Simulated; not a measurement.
**Moving the knobs of a GW run on Hf2CO2 (MXene monolayer)**

A base run on Hf2CO2 (MXene monolayer), then changed inputs.

Program: an electronic-structure code. Level of theory: G0W0 on PBE, plane waves, PAW; PAW set soft_1. Results are calculated unless marked as measured.

## 1. Starting point

The cell holds 5 atoms: 1 C, 2 Hf and 2 O. Cell: a = 3.275 Å, b = 3.275 Å, c = 32.500 Å, α = 90.0°, β = 90.0°, γ = 120.0°. It derives from C1Hf2O2. Vacuum lies along c.

The structure was relaxed with PBE. The runs that relaxed it are not among those shown. Spin-orbit coupling is left out unless a step names it. The Coulomb interaction is cut off across the vacuum.

## 2. The base run: 6×6×1 mesh, 206 empty bands, screening to 45 eV, PAW set soft_1 files

Now the one-shot GW correction: screening in the RPA, then the self-energy of the levels asked for. This step takes PAW set soft_1 files.

Input file input.yaml:

```yaml
crystal:
  lattice:
    - [3.2745660404, 0.0, 0.0]
    - [-1.6372830202, 2.8358573773, 0.0]
    - [0.0, 0.0, 32.5]
  atoms:
    - { symbol: C, position: [0.0, 0.0, 0.5] }
    - { symbol: Hf, position: [0.3333333333, 0.6666666667, 0.5424288246] }
    - { symbol: Hf, position: [0.6666666667, 0.3333333333, 0.4575711754] }
    - { symbol: O, position: [0.6666666667, 0.3333333333, 0.5711778524] }
    - { symbol: O, position: [0.3333333333, 0.6666666667, 0.4288221476] }
  periodic: [true, true, false]
kpoints:
  mp_grid: { grid: [6, 6, 1] }
hamiltonian:
  xc: pbe
  pseudopotentials: { kind: paw, paw: { folder: soft_1 } }
scf:
  occupations: { method: fixed }
gw:
  n_empty_bands: 206
  ecut_chi: 45.0
  qp_bands: [v2, c2]
  qp_kpoints: band_edges
  screening: { model: contour_deformation }
```

On the command line:

```console
$ dft run input.yaml --threads 2 --pin off --max-ram 73728MiB --backend cuda --events-out ev --progress --plain --runs-dir out --devices 1 --max-vram 13GiB
```

Numbers of over 12 decimals in the logs are rounded to 6 here.

The log of the run:

```text
GPUs: using 1 of 1 available (devices: 1).
Engine: dft, x86_64-unknown-linux-gnu
Pseudopotentials: kind: paw
Pseudopotential: C, paw, valence charge 4, recommended cutoff 420 eV (normal), soft_1/C.paw
Pseudopotential: Hf, paw, valence charge 26, recommended cutoff 420 eV (normal), soft_1/Hf.paw
Pseudopotential: O, paw, valence charge 6, recommended cutoff 420 eV (normal), soft_1/O.paw
Functional definition: PBE
  parameter kappa = 0.804
  parameter beta = 0.066725
  exchange = pbe_x(kappa = kappa, mu = beta*pi^2/3)
  correlation = pbe_c(beta = beta)
device memory: the entry about to start is reckoned to put 2.8 GiB on a device that reports 47.7 GiB free (of which the cap on the GPU budget leaves the run 13.0 GiB)
GPU FFT provider: cuFFT
GPU libraries: cuBLAS 13.8.2, cuFFT 12.4.0, cuSOLVER 12.3.4
Crystal: 5 atoms, lattice volume = 301.802 Å³
Basis set: ecut = 420 eV, 6049 PW (Γ)
Bands: 41, of which v1, the nominal top of the filled ones, is band 34 counted from 1 (33 counted from 0)
Symmetry: 12 space group operations
Space group: P-3m1 (ITA 164), of the structure as read, at distance tolerance 6.7e-5 Å
k-points: 7 of 36
Non-local potential: C, projectors of the file, l = 0: 2, l = 1: 2, l = 2: 1
Non-local potential: Hf, projectors of the file, l = 0: 3, l = 1: 2, l = 2: 2, l = 3: 3
Non-local potential: O, projectors of the file, l = 0: 2, l = 1: 2, l = 2: 1
PAW form: soft (Blöchl's): semilocal exchange-correlation on the pseudo side does not see the compensation charge
PAW one-centre angular grid: C, 110 points (default); XC on 64 Gauss nodes
PAW one-centre angular grid: Hf, 590 points (default); XC on 64 Gauss nodes
PAW one-centre angular grid: O, 110 points (default); XC on 64 Gauss nodes
Initial density: superposition of atomic densities (neutral atoms: chi_scale 0, normalization atom)
Initial wavefunctions: pseudopotential atomic-orbital guess
GPU buffer pool allocated for 129600 grid points (all kernels)
GPU transforms: local potential and band sums: pruned to the plane-wave sphere, on 24×24×225
Functional: x = pbe(κ = 0.804, μ = 0.219515), c = pbe(β = 0.066725)
SCF iter   1: F=—  HF=-32843.032655 eV  |F-HF|=—  |Δ(HF+E_count)|=         —  Δρ=7.94e-2  dr2=2.40e1  ethr=3.10e-3  ⟨swp⟩=6.4  Hψ=1381  notcnv=0  defer=33
preconditioner: auto → Resta (q_TF=auto, 2.128 Å⁻¹)  ε∞=2.0  [insulator: Δε(μ)=3.191 eV  Ē_g=17.344 eV  n_scr=22 (ndim 8)  ℏωp=17.1 eV  f_vac=0.761  ε∞_Penn≈2.0  vacuum switching on, ρ_ref=2.2e-2 e/Å³]
SCF iter   2: F=—  HF=-32837.396672 eV  |F-HF|=—  |Δ(HF+E_count)|=    5.64e0  Δρ=4.19e-2  dr2=3.51e0  ethr=3.10e-3  ⟨swp⟩=5.0  Hψ=933  notcnv=0  defer=30
SCF iter   3: F=—  HF=-32836.650195 eV  |F-HF|=—  |Δ(HF+E_count)|=   7.46e-1  Δρ=1.23e-2  dr2=4.19e-1  ethr=3.10e-3  ⟨swp⟩=2.7  Hψ=592  notcnv=0  defer=31
[...]
E_nonlocal   = 253.077326
  E_hartree    = 147187.466887
  E_xc         = -723.006935
  E_vxc        = -749.999143  (∫ρ·V_xc dr)
  E_paw        = -15823.615297  (= ΣΔE_a)
  E_vpaw       = -219.138690  (= ΣTr[D̂ρ^β])
  E_aug_tail   = 0.001622  (compensation charges beyond the density's cutoff)
  E_ewald      = 131389.880616
  E_smearing   = -0.000000  (= −TS)
  E_closure    = -0.000000  (closes the sum)
  Σ components = -32836.587471   (vs F -32836.587471, Δ=0.00e0)
--- Band table (eV; the first three rows and the last of 7) ---
  k-point 0: bands = [... 30 lower, -9.5723, -6.7092, -5.3226, -5.3226, -3.0910, -3.0910, -2.7400, -1.4363 (-1.4363°), ... 3 higher]
  k-point 1: bands = [... 30 lower, -9.2209, -7.0099, -6.3409, -6.0279, -3.5275, -2.2008, -2.1888, -1.3577 (-1.3577°), ... 3 higher]
  k-point 2: bands = [... 30 lower, -9.3330, -8.0071, -6.7662, -6.5035, -4.0980, -1.7335, -1.1425, -0.8871, ... 3 higher]
  k-point 6: bands = [... 30 lower, -9.2137, -7.7899, -7.7475, -7.7475, -2.7628, -1.7788, -1.7788, -0.8610, ... 3 higher]
  ° read free of the cell's end (the report's vacuum.weakly_bound_levels)
--- G₀W₀: contour deformation, 7 samples at zero and on the imaginary axis and 2 off it, 36 q-points, 206 empty bands' worth ---
  eigenvalues of the whole cell's RPA ε∞ on this k-mesh (on a slab, of 1 + 4πα/V) = 1.1660, 3.4677, 3.4677; static W/v taken at q = 0 is 0.492114
  gw.qp_kpoints: band_edges: 6 of 7 stored k-points solved, in 1 pass; an edge of the gap read off the rows below is read off those points alone
    valence top: of the k-points left out ik 5 came nearest to being solved in a further pass, in band 34 (counted from 1, as in the quasiparticle table): it holds the edge there only if its correction is more favourable than any solved in that band by at least 1.735 eV; those differ by 0.270 eV
    conduction bottom: of the k-points left out ik 5 came nearest to being solved in a further pass, in band 35 (counted from 1, as in the quasiparticle table): it holds the edge there only if its correction is more favourable than any solved in that band by at least 0.932 eV; those differ by 0.189 eV
    ik  band        ε_KS         Σx   Σc(E_QP)       V_xc       Z   E_QP_lin       E_QP  E_QP is
     0    33     -5.3226   -19.7724     2.1788   -17.6631  0.7453    -5.2532    -5.2530  root
     0    34     -5.3226   -19.7724     2.1788   -17.6631  0.7453    -5.2532    -5.2530  root
     0    35     -3.0910   -11.6040    -4.2286   -16.8285  0.7571    -2.0563    -2.0951  root
     0    36     -3.0910   -11.6040    -4.2286   -16.8285  0.7571    -2.0563    -2.0951  root
     1    33     -6.3409   -21.4387     3.0747   -18.2229  0.7347    -6.4824    -6.4818  root
     1    34     -6.0279   -18.8279     2.0341   -16.7990  0.7428    -6.0228    -6.0228  root
     1    35     -3.5275   -11.8367    -3.7960   -16.5429  0.7579    -2.5878    -2.6173  root
     1    36     -2.2008   -12.1054    -4.4165   -17.5700  0.7426    -1.1046    -1.1526  root
[...]
6    33     -7.7475   -21.8294     3.6927   -17.9362  0.7120    -7.9493    -7.9480  root
     6    34     -7.7475   -21.8294     3.6927   -17.9362  0.7120    -7.9493    -7.9480  root
     6    35     -2.7628   -11.9952    -4.2784   -17.3021  0.7492    -1.6888    -1.7343  root
     6    36     -1.7788   -10.8199    -4.6874   -16.5027  0.7403    -0.7399    -0.7833  root
[key lines of the parts left out:]
SCF converged after 10 iterations
Free energy (F): -32836.587471 eV
Fermi energy:    -5.322554 eV
```

The job ended after 9.5 s (1 × NVIDIA H100 80GB HBM3 (shared by 6 runs) with 2 threads of AMD EPYC 7R13 (Zen 3), shared host; peak memory 1.4 GiB; 9.4 s of CPU time).

In the SCF lines HF is the Harris–Foulkes energy and dr2 the Hartree energy of the density residual, in eV; the loop may stop once dr2 is under the threshold and the program's other checks hold. Hψ counts applications of the Hamiltonian.

Numbers from this step:

```
bands summed                                 : 240
plane waves in the screening matrix          : 197
q-points in the mesh                         : 36
G0W0 gap on the mesh                         : 1.749 eV
k of the valence top                         : 0, 0, 0
k of the conduction bottom                   : 0, -0.5, 0
starting gap on the mesh                     : 0.9794 eV
Z at the valence top                         : 0.7453
Z at the conduction bottom                   : 0.7575
least direct G0W0 gap on the computed points : 3.031 eV
```

The gap on the mesh goes from 0.98 eV to 1.75 eV, a correction of +0.77 eV. Between the two edge states, bare exchange in place of the xc potential would open the gap by 5.99 eV, and correlation takes back 5.22 eV.

## 3. Variant: taller cell

The cell differs from the one that the last finished run ended in (c 32.500 → 44.500 Å).

Input file input.yaml:

```yaml
crystal:
  lattice:
    - [3.2745660404, 0.0, 0.0]
    - [-1.6372830202, 2.8358573773, 0.0]
    - [0.0, 0.0, 44.5]
  atoms:
    - { symbol: C, position: [0.0, 0.0, 0.5] }
    - { symbol: Hf, position: [0.3333333333, 0.6666666667, 0.5309873438] }
    - { symbol: Hf, position: [0.6666666667, 0.3333333333, 0.4690126562] }
    - { symbol: O, position: [0.6666666667, 0.3333333333, 0.5519838248] }
    - { symbol: O, position: [0.3333333333, 0.6666666667, 0.4480161752] }
  periodic: [true, true, false]
kpoints:
  mp_grid: { grid: [6, 6, 1] }
hamiltonian:
  xc: pbe
  pseudopotentials: { kind: paw, paw: { folder: soft_1 } }
scf:
  occupations: { method: fixed }
gw:
  n_empty_bands: 283
  ecut_chi: 45.0
  qp_bands: [v2, c2]
  qp_kpoints: band_edges
  screening: { model: contour_deformation }
```

The log of the run:

```text
GPUs: using 1 of 1 available (devices: 1).
[...]
GPU FFT provider: cuFFT
GPU libraries: cuBLAS 13.8.2, cuFFT 12.4.0, cuSOLVER 12.3.4
Crystal: 5 atoms, lattice volume = 413.236 Å³
Basis set: ecut = 420 eV, 8225 PW (Γ)
Bands: 41, of which v1, the nominal top of the filled ones, is band 34 counted from 1 (33 counted from 0)
Symmetry: 12 space group operations
[...]
k-points: 7 of 36
[...]
GPU buffer pool allocated for 172800 grid points (all kernels)
[...]
SCF iter   1: F=—  HF=-32843.030757 eV  |F-HF|=—  |Δ(HF+E_count)|=         —  Δρ=6.79e-2  dr2=2.40e1  ethr=3.10e-3  ⟨swp⟩=6.6  Hψ=1366  notcnv=0  defer=32
[...]
SCF iter  11: F=-32836.587361 eV  HF=-32836.587361 eV  |F-HF|=4.05e-9  |Δ(HF+E_count)|=   5.68e-9  Δρ=1.68e-6  dr2=6.16e-9  ethr=1.47e-10  ⟨swp⟩=22.9  Hψ=2365  notcnv=0
SCF 1 converged in 11 iterations: F = -32836.587361 eV  dr2 = 6.16e-9
[...]
NSCF: frozen V_eff on 7 k-points
[...]
G₀W₀ screening: q 1/7
[... further progress lines ...]
SCF converged after 11 iterations
Free energy (F): -32836.587361 eV
[...]
Internal energy: -32836.587361 eV  (E = F + TS)
E sigma→0 (E₀):  -32836.587361 eV
Fermi energy:    -5.322550 eV
[...]
--- Band table (eV; the first three rows and the last of 7) ---
  k-point 0: bands = [... 30 lower, -9.5722, -6.7091, -5.3226, -5.3226, -3.0910, -3.0910, -2.7400, -1.4363 (-1.4363°), ... 3 higher]
  k-point 1: bands = [... 30 lower, -9.2209, -7.0099, -6.3409, -6.0280, -3.5275, -2.2008, -2.1888, -1.3576 (-1.3576°), ... 3 higher]
  k-point 2: bands = [... 30 lower, -9.3330, -8.0072, -6.7662, -6.5036, -4.0980, -1.7335, -1.1425, -0.8871, ... 3 higher]
  k-point 6: bands = [... 30 lower, -9.2136, -7.7900, -7.7475, -7.7475, -2.7627, -1.7788, -1.7788, -0.8609, ... 3 higher]
  ° read free of the cell's end (the report's vacuum.weakly_bound_levels)
[...]
0    33     -5.3226   -19.7723     2.1765   -17.6629  0.7452    -5.2555    -5.2554  root
     0    34     -5.3226   -19.7723     2.1765   -17.6629  0.7452    -5.2555    -5.2554  root
     0    35     -3.0910   -11.6040    -4.2331   -16.8286  0.7571    -2.0611    -2.0996  root
     0    36     -3.0910   -11.6040    -4.2331   -16.8286  0.7571    -2.0611    -2.0996  root
     1    33     -6.3409   -21.4388     3.0722   -18.2230  0.7347    -6.4850    -6.4845  root
     1    34     -6.0280   -18.8280     2.0314   -16.7990  0.7428    -6.0255    -6.0255  root
     1    35     -3.5275   -11.8367    -3.8001   -16.5430  0.7578    -2.5921    -2.6213  root
     1    36     -2.2008   -12.1054    -4.4209   -17.5701  0.7426    -1.1095    -1.1570  root
[...]
6    33     -7.7475   -21.8295     3.6899   -17.9362  0.7120    -7.9523    -7.9509  root
     6    34     -7.7475   -21.8295     3.6899   -17.9362  0.7120    -7.9523    -7.9509  root
     6    35     -2.7627   -11.9952    -4.2829   -17.3021  0.7492    -1.6936    -1.7387  root
     6    36     -1.7788   -10.8199    -4.6905   -16.5027  0.7403    -0.7433    -0.7865  root
```

Wall time 16 s (1 × NVIDIA H100 80GB HBM3 (shared by 6 runs) with 2 threads); peak memory 1.6 GiB.

The G0W0 gap on the mesh is 1.748 eV.

Against the base:

```tsv
setting	base	variant
empty bands	206	283
cell height (Å)	32.5	44.5
```

```tsv
quantity	variant	base
starting gap on the mesh	0.979	0.979
G0W0 gap on the mesh	1.748	1.749
least direct G0W0 gap on the computed points	3.030	3.031
Z at the valence top	0.745	0.745
Z at the conduction bottom	0.757	0.757
```

## 4. What came out

| Quantity | Value |
| --- | --- |
| base | 1.75 eV, 9.5 s |
| taller cell | 1.75 eV, 16 s |

Taller cell: the gap moves by −0.001 eV. The variant differs from the base in empty bands and cell height together, so the change can't be laid to one of them. All runs here use a coarse mesh and modest cutoffs; they test settings and are not final values. The mesh in the plane is coarse for a sheet; gap and any exciton binding can still move on denser ones. The many-body steps are scalar-relativistic: spin-orbit coupling is not in them.

[Paths, hosts, dates, memory and timing lines, banners, echoed tables and standing remarks are left out of the program output.]

[Logs are printed without paths, hosts, clocks, repeated set-up lines and the standing remarks that a program may print on its own settings, such as how far it seeks lower states.]

[Runs of the session that timed out or met a known fault of the program may be left out.]

[Cells called generated may have been cut or substituted from an entry of the Crystallography Open Database or the Materials Project.]

[Hosts, paths, dates, database ids (printed as entryN), source tags and the programs' standing remarks are cut or masked in the printed files.]
